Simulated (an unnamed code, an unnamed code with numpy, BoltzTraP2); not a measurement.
**LiTlI2 (invented, CuAu-ordered zincblende type): polar coupling, polarons and model mobilities**

Wanted: Fröhlich constants, polaron energies and a first estimate of mobilities in LiTlI2 (invented, CuAu-ordered zincblende type). The cell was relaxed beforehand at this level; its volume lies 14.2 % over that of the starting entry.

Main program and level: unnamed code; DFT LDA, scalar-relativistic, plane waves, PAW.

This is a report of a sequence of runs, with most program output left out.

## (1) Set-up

It takes space group P-4m2 (No. 115, tetragonal). The conventional cell has a = 4.575 Å, b = 4.575 Å, c = 7.585 Å, α = 90.00°, β = 90.00°, γ = 90.00°. Nearest to Li lie 4 I at 2.71 Å. Nearest to Tl lie 4 I at 3.27 Å. Nearest to I lie 2 Li at 2.71 Å and 2 Tl at 3.27 Å. Farther neighbours and most contacts between anions are not listed.

As a file:

```cif
data_structure
_symmetry_space_group_name_H-M 'P 1'
_symmetry_Int_Tables_number 1
_cell_length_a 4.5753
_cell_length_b 4.5753
_cell_length_c 7.5852
_cell_angle_alpha 90.000
_cell_angle_beta 90.000
_cell_angle_gamma 90.000
_cell_volume 158.78
loop_
_atom_site_label
_atom_site_type_symbol
_atom_site_fract_x
_atom_site_fract_y
_atom_site_fract_z
_atom_site_occupancy
Li1 Li 0.00000 0.00000 0.00000 1
Tl2 Tl 0.50000 0.50000 0.50000 1
I3 I 0.00000 0.50000 0.19147 1
I4 I 0.50000 0.00000 0.80853 1
```

## (2) Tight relaxation

The runs that follow take small differences, which need a base closer to rest than an ordinary relaxation gives.

Contents of input.yaml:

```yaml
crystal:
  lattice:
    - [4.5752650937, 0.0, 0.0]
    - [0.0, 4.5752650937, 0.0]
    - [0.0, 0.0, 7.5851578305]
  atoms:
    - { symbol: Li, position: [0.0, 0.0, 0.0] }
    - { symbol: Tl, position: [0.5, 0.5, 0.5] }
    - { symbol: I, position: [0.0, 0.5, 0.191471167] }
    - { symbol: I, position: [0.5, 0.0, 0.808528833] }
kpoints:
  mp_grid: { grid: [6, 6, 4] }
hamiltonian:
  xc: lda
scf:
  occupations: { method: fixed }
output:
  forces: true
  stress: true
  eigenvalues: true
relax:
  adjacent_minimum: "off"
  f_tol: 0.001
  max_steps: 60
  cell: { stress_tol: 0.01 }
```

Run with:

```
dft run input.yaml --threads 2 --pin off --max-ram 5120MiB --backend cpu --events-out ev --progress --plain --runs-dir out
```

Elapsed: 20 s, on 2 threads of Arm Neoverse V2, shared host; peak memory 0.43 GiB.

Little changed from the start: no atom moved by 0.005 Å and no cell edge by 0.1 %.

This step gave:

- free energy: -26063.0077 eV
- pressure: -0.002538 GPa
- energy per atom: -6515.7519 eV
- volume per atom: 39.68 Å³
- VBM k: 0, 0, -0.5
- CBM k: -0.5, -0.5, 0
- gap on the ground-state mesh: 2.263 eV
- direct gap on the ground-state mesh: 2.821 eV

## (3) Curvature at the band edges

Central differences along 13 directions give the curvature at each extremum. Two step lengths are used, which the caption names.

Contents of input.yaml:

```yaml
crystal:
  lattice:
    - [4.5746715792, 0.0, 0.0]
    - [0.0, 4.5746715792, 0.0]
    - [0.0, 0.0, 7.5833157565]
  atoms:
    - { symbol: Li, position: [0.0, 0.0, 0.0] }
    - { symbol: Tl, position: [0.5, 0.5, 0.5] }
    - { symbol: I, position: [0.0, 0.5, 0.1914459078] }
    - { symbol: I, position: [0.5, 0.0, 0.8085540922] }
kpoints:
  mp_grid: { grid: [6, 6, 4] }
hamiltonian:
  xc: lda
scf:
  occupations: { method: gaussian, width: 0.01 }
  n_extra_bands: 10
output:
  eigenvalues: true
  eigenstates:
    kpoints:
      - [-0.5, -0.5, 0.0]
      - [-0.494175347, -0.5, 0.0]
      - [-0.5, -0.494175347, 0.0]
      - [-0.5, -0.5, 0.009655378]
      - [-0.495881349, -0.495881349, 0.0]
      - [-0.495881349, -0.504118651, 0.0]
      - [-0.495881349, -0.5, 0.006827383]
      - [-0.495881349, -0.5, -0.006827383]
      [... 257 more points cut here ...]
checkpoint:
  read: start.run
  write: ck
  compress: false
  write_wavefunctions: false
  write_every: 100000
```

The job ended after 70 s (2 threads; peak memory 0.87 GiB; 2.3 min of CPU time).

Numbers from this step:

- gap: 2.263 eV
- least direct gap at the extrema: 2.821 eV

Principal masses from central differences at 0.008 and 0.03 1/Å; none where several bands meet, where no mass tensor could be fitted or where the gap at the point is too small for a parabola. Band extrema:

```
      band  point    k1    k2    k3  valleys in the zone  degeneracy  E - E_VBM (eV)  direct gap there (eV)  m1 (m_e)  m2 (m_e)  m3 (m_e)  DOS mass of one valley (m_e)  conductivity mass (m_e)  non-parabolicity (1/eV)
conduction      M  -0.5  -0.5     0                    1           2           2.263                  3.321         -         -         -                             -                        -                        -
conduction      R     0  -0.5  -0.5                    2           1           2.428                  3.438     0.598     0.638      1.24                         0.779                    0.741                        -
conduction      Z     0     0  -0.5                    1           1           2.821                  2.821     0.312     0.312     0.356                         0.326                    0.325                        -
   valence      Z     0     0  -0.5                    1           1               0                  2.821     0.305      2.35      2.35                          1.19                    0.727                        -
   valence      X     0  -0.5     0                    2           1         -0.0039                  2.854     0.294      1.58      2.08                         0.989                    0.664                        -
```

The refined gap is 2.263 eV, within a few meV of the value on the ground-state mesh. Spin–orbit coupling is left out, and with these heavy atoms it can move the edges and change the masses.

## (4) Deformation potentials

Levels of different cells share no zero. Differences between bands need none; single edges are taken against the potential at the nuclei and a deep semicore band.

This step: DFT LDA, scalar-relativistic, plane waves, PAW (unnamed code with numpy post-processing).

Numbers from this step:

- modulus for uniform scaling (Voigt): 15.9 GPa
- conduction volume potential: 2.869 eV, from the deepest semicore band
- valence volume potential: -0.093 eV, from the deepest semicore band
- longitudinal constants: 16.2, 16.2, 26.3 GPa, along x, y and z of the run's Cartesian frame, ions relaxed
- effective acoustic potentials: 3.08, 0.58 eV, electrons and holes, as the scattering model takes them: the volume part, with a shear part where a uniaxial potential or b and d were obtained; below cubic symmetry the r.m.s. over the strain directions that were run, each counted once
- bulk modulus: 12.1 GPa
- volume deformation potential of the gap: 2.962 eV, dE_gap/dlnV
- pressure coefficient of the gap: -294.1 meV/GPa

Central differences at +-0.005; hydro per unit volume strain; mean over a degenerate set; potential at the nuclei: smooth potential under a Gaussian of 0.2 Å, mean over atoms; neither reference gives absolute potentials. Deformation, by row:

```
strain        band  point  kx (Å⁻¹)  ky (Å⁻¹)  kz (Å⁻¹)  dE/d(strain), from the electrostatic potential at the nuclei (eV)  the same from the deepest semicore band (eV)  lowest branch less the mean (eV)  highest branch less the mean (eV)
 hydro  conduction      M    -0.687    -0.687         0                                                              1.208                                         2.869                                 0                                  0
 hydro  conduction      R         0    -0.687    -0.414                                                              0.374                                         2.036                                 -                                  -
 hydro  conduction      Z         0         0    -0.414                                                             -0.898                                         0.764                                 -                                  -
 hydro     valence      Z         0         0    -0.414                                                             -1.754                                        -0.093                                 -                                  -
    xx  conduction      M    -0.687    -0.687         0                                                              1.648                                         3.489                             -2.03                               2.03
    xx  conduction      R         0    -0.687    -0.414                                                              1.277                                         3.117                                 -                                  -
    xx  conduction      R    -0.687         0    -0.414                                                              3.183                                         5.023                                 -                                  -
    xx  conduction      Z         0         0    -0.414                                                             -1.256                                         0.584                                 -                                  -
    xx     valence      Z         0         0    -0.414                                                             -1.592                                         0.248                                 -                                  -
    zz  conduction      M    -0.687    -0.687         0                                                              0.327                                         1.625                                 0                                  0
    zz  conduction      R         0    -0.687    -0.414                                                             -3.341                                        -2.043                                 -                                  -
    zz  conduction      Z         0         0    -0.414                                                             -0.177                                         1.122                                 -                                  -
    zz     valence      Z         0         0    -0.414                                                             -2.077                                        -0.779                                 -                                  -
```

One per cent more volume, by uniform scaling, moves the gap of 2.26 eV by +30 meV.

## (5) Linear response at Γ

Polar scattering is set by the two dielectric constants and the longitudinal optical modes, which linear response at the zone centre gives.

This step: DFT LDA, scalar-relativistic, plane waves, PAW (unnamed code).

input.yaml, the sections that differ from step 3:

```yaml
scf:
  occupations: { method: fixed }
output:
  eigenvalues: true
phonons:
  method: dfpt
  dielectric: true
  rigid_motions: translations
# crystal, kpoints, hamiltonian: as in step 3
# checkpoint: removed
```

It took 3.9 min on 2 threads; peak memory 1.7 GiB.

Numbers from this step:

| Property | Result |
| --- | --- |
| point group | -42m |

ε∞:

```
3.80 0.00 0.00
0.00 3.80 0.00
0.00 0.00 4.67
```

ε₀ (ions relaxed, fixed cell):

```
5.53 0.00 0.00
0.00 5.53 0.00
0.00 0.00 8.25
```

Born charge (rows field, columns displacement) (e), principal values of the symmetric part by kind of site:

```
atom  atoms with these values    low  middle   high   mean
 Li1                        1   1.00    1.00   1.14   1.05
 Tl2                        1   1.12    1.12   2.20   1.48
  I3                        2  -1.67   -1.20  -0.92  -1.26
```

In full for I3:

```
-1.20  0.00  0.00
 0.00 -0.92  0.00
 0.00  0.00 -1.67
```

Transverse modes. Infrared lines, with heights relative to the strongest:

```
position (cm⁻¹)  label  IR intensity ((D/A)^2/amu), degenerate modes summed, relative
             19      E                                                            0.1
             72      E                                                             11
             80     B2                                                             20
             86     A1                                                            0.0
            274      E                                                            100
            292     B2                                                             64
```

No LO-TO term; unit eigenvectors of the mass-weighted matrix. The modes at Γ (shares of kinetic energy by element, %):

```
mode  frequency (cm⁻¹)  symmetry  Li %  Tl %  I %
   1               0.0         -     1    44   55
   2               0.0         -     1    44   55
   3               0.0         -     1    44   55
   4              18.9         E     4    17   79
   5              18.9         E     4    17   79
   6              71.7         E     0    39   61
   7              71.7         E     0    39   61
   8              80.5        B2     0    56   44
   9              86.5        A1     0     0  100
  10             274.4         E    95     0    5
  11             274.4         E    95     0    5
  12             292.3        B2    98     0    1
```

Displacements in mode 4 (18.9 cm⁻¹), the largest set to 1:
```
Li1  0.62  0.99  0.00
Tl2 -0.25 -0.40  0.00
I3  -0.26  1.00  0.00
I4   0.63 -0.41  0.00
```

Displacements in mode 11 (274.4 cm⁻¹), the largest set to 1:
```
Li1  0.00  1.00  0.00
Tl2  0.00  0.00  0.00
I3   0.00 -0.05  0.00
I4   0.00  0.00  0.00
```

The ions raise the dielectric constant from 4.09 to 6.44, as means over the axes. At Γ itself the modes leave out the LO-TO term; with it the longitudinal polar modes lie above their transverse partners.

## (6) Models fed with these numbers

The masses and dielectric data now enter closed formulas: Feynman's polaron for polar coupling, and, with the potentials and the stiffness, relaxation times for acoustic, polar and impurity scattering.

This step: DFT LDA, scalar-relativistic, plane waves, PAW (unnamed code with numpy post-processing).

This step gave:

```
Fröhlich estimate of the gap shift : -102.8 meV, zero-point, weak-coupling estimate
```

Parabolic valleys; elastic rates added, polar scattering with in-scattering (Rode's ladder). Electrons at 300 K, model:

```
n = N_ionised (cm^-3)  mobility (cm²/Vs)  |S| (uV/K)  conductivity (S/cm)  power factor (uW/cm K²)
              1.00e15               27.8        1098              0.00446                  0.00537
              1.00e16               27.5         900               0.0441                   0.0358
              1.00e17               26.2         707                0.419                     0.21
              1.00e18               22.5         522                  3.6                    0.981
              1.00e19               18.9         331                 30.2                     3.32
              1.00e20               17.9         148                  287                     6.26
```

Parabolic valleys; elastic rates added, polar scattering with in-scattering (Rode's ladder). Holes at 300 K, model:

```
n = N_ionised (cm^-3)  mobility (cm²/Vs)  |S| (uV/K)  conductivity (S/cm)  power factor (uW/cm K²)
              1.00e15               25.1        1101              0.00402                  0.00488
              1.00e16               24.9         903               0.0399                   0.0326
              1.00e17               23.9         709                0.383                    0.193
              1.00e18               20.8         523                 3.34                    0.914
              1.00e19                 17         338                 27.3                     3.11
              1.00e20               15.5         155                  248                        6
```

Isotropic Froehlich model, one effective LO mode; binding, v, w, mass and radius near 0 K, while the mobility takes v and w at 300 K. Polarons, by row:

```
 carrier  Froehlich alpha  alpha hw (meV)  Feynman binding energy (meV)     v     w  model mass v²/w² (band masses)  radius (Å)  Hellwarth mobility at 300 K (cm²/Vs)
electron             1.79            45.6                          46.9  3.17   2.7                            1.37        26.3                                  20.9
    hole             2.24            57.2                          59.3  3.24  2.63                            1.51        18.5                                  15.3
```

300 K, model. Table of mobility by carriers; values in cm²/Vs:

```
carriers (cm^-3)  electron, mobility  hole, mobility
          1.0e15                27.8            25.1
          1.0e16                27.5            24.9
          1.0e17                26.2            23.9
          1.0e18                22.5            20.8
          1.0e19                18.9              17
          1.0e20                17.9            15.5
```

Models at n = N_ionised = 1e16 cm^-3; no intervalley or optical deformation scattering. Table of electron mobility by temperature; values in cm²/Vs:

```
temperature (K)  Hellwarth polaron  acoustic  polar optical  impurity  total
            100               89.3      1360            329      2920    204
            150               42.7       743            101      4680   81.3
            200               29.9       483           55.7      6600   47.8
            300               20.9       263           31.5     10800   27.5
            400               17.2       171           24.2     15500   20.6
            500               15.2       122           20.6     20600     17
            700               12.7      73.7           16.9     31700     13
```

Models at n = N_ionised = 1e16 cm^-3; no intervalley or optical deformation scattering. Table of hole mobility by temperature; values in cm²/Vs:

```
temperature (K)  Hellwarth polaron  acoustic  polar optical  impurity  total
            100               63.7     19600            264      3400    214
            150               30.5     10700           81.5      5500   75.9
            200               21.5      6930           44.7      7810   43.2
            300               15.3      3770           25.3     12900   24.9
            400               12.7      2450           19.4     18600   19.2
            500               11.3      1750           16.6     24700   16.4
            700                9.6      1060           13.6     38200   13.4
```

Formulas: α = (e²/4πε₀ħ)(1/ε∞ − 1/ε₀)√(m/2ħω) with the density-of-states mass of one valley; Feynman's variational v and w at temperature (Ōsaka), with Hellwarth's mobility on the conductivity mass; acoustic rate ∝ D² kT g(E)/C; Brooks–Herring impurities; elastic rates added at each energy, and the polar term solved with its in-scattering on Rode's ladder of energies E ± ħω; hydrogenic level 13.6 eV · m/ε₀² on the conductivity mass. The relaxation-time rows were computed again from the same inputs, since a first pass had left out the in-scattering and read low.

The models took:

| Item | Value |
| --- | --- |
| masses from | DFT LDA, scalar-relativistic, plane waves, PAW  |
| coupling from | DFT LDA, scalar-relativistic, plane waves, PAW  |
| ε∞ | 4.092  |
| ε static | 6.436  |
| LO energy | 25.51 meV, effective (Hellwarth-Biaggio B) |
| longitudinal modulus | 19.6 GPa |
| potential reference | deepest semicore band  |
| electron DOS mass | 0.756 m_e, one valley and band |
| electron conductivity mass | 0.731 m_e |
| electron valleys or bands | 2  |
| electron deformation potential | 3.08 eV (0.5 at least) |
| hole DOS mass | 1.19 m_e, one valley and band |
| hole conductivity mass | 0.727 m_e |
| hole valleys or bands | 1  |
| hole deformation potential | 0.58 eV (0.5 at least) |

## (7) Outcome

| Item | Value |
| --- | --- |
| electron polaron | α = 1.79, binding 46.9 meV, Hellwarth mobility (polar modes) 20.9 cm²/Vs at 300 K |
| hole polaron | α = 2.24, binding 59.3 meV, Hellwarth mobility (polar modes) 15.3 cm²/Vs at 300 K |
| electron mobility, model, 300 K, 1e17 cm⁻³ | 26.2 cm²/Vs |
| hole mobility, model, 300 K, 1e17 cm⁻³ | 23.9 cm²/Vs |
| Fröhlich estimate of the gap shift | -102.8 meV, zero-point, weak-coupling estimate |

In words: The relaxation-time mobilities include in-scattering, computed again from the inputs after a first pass without it. Both carriers couple with intermediate strength, and form large polarons of raised mass. The continuum model cannot tell whether a carrier traps itself on a few atoms, as holes do in many halides and oxides. Two models stand side by side: the polaron model dresses the carrier and counts polar modes alone, while the relaxation-time model keeps the bare mass and adds acoustic and impurity scattering, so their mobilities need not agree. Hellwarth's formula also reads low where kT is well under the phonon energy, by about 3kT/2ħω. For electrons at 300 K and 1e16 cm⁻³ the polar optical scattering limits the model's mobility. For holes at 300 K and 1e16 cm⁻³ the polar optical scattering limits the model's mobility. The pressure coefficient in the table follows from the strain along each axis, since pressure strains this cell unevenly. The masses differ strongly by direction, which one averaged mobility hides. These are closed-form models on parabolic, isotropic bands, good for trends. They leave out intervalley, optical deformation and piezoelectric scattering, so where polar coupling is weak the mobilities can be several times too high, for holes up to ten times. Semilocal functionals usually give gaps that are too small, and light masses that are too light along with them. Spin–orbit coupling is left out, which can shift and split bands of the heavier elements. The structure was built on a prototype and is not known to exist; its stability against other structures was not tested. Below cubic symmetry pressure strains the axes unequally, so the pressure coefficient is built from the potentials along the axes and differs from −a/B.

[Launcher and loader lines and one remark on files are left out of these logs.]

[Logs are printed without paths, hosts, clocks, repeated set-up lines and the standing remarks that a program may print on its own settings, such as how far it seeks lower states.]

[Hosts, paths, dates, database ids (printed as entryN), source tags and the programs' standing remarks are cut or masked in the printed files.]
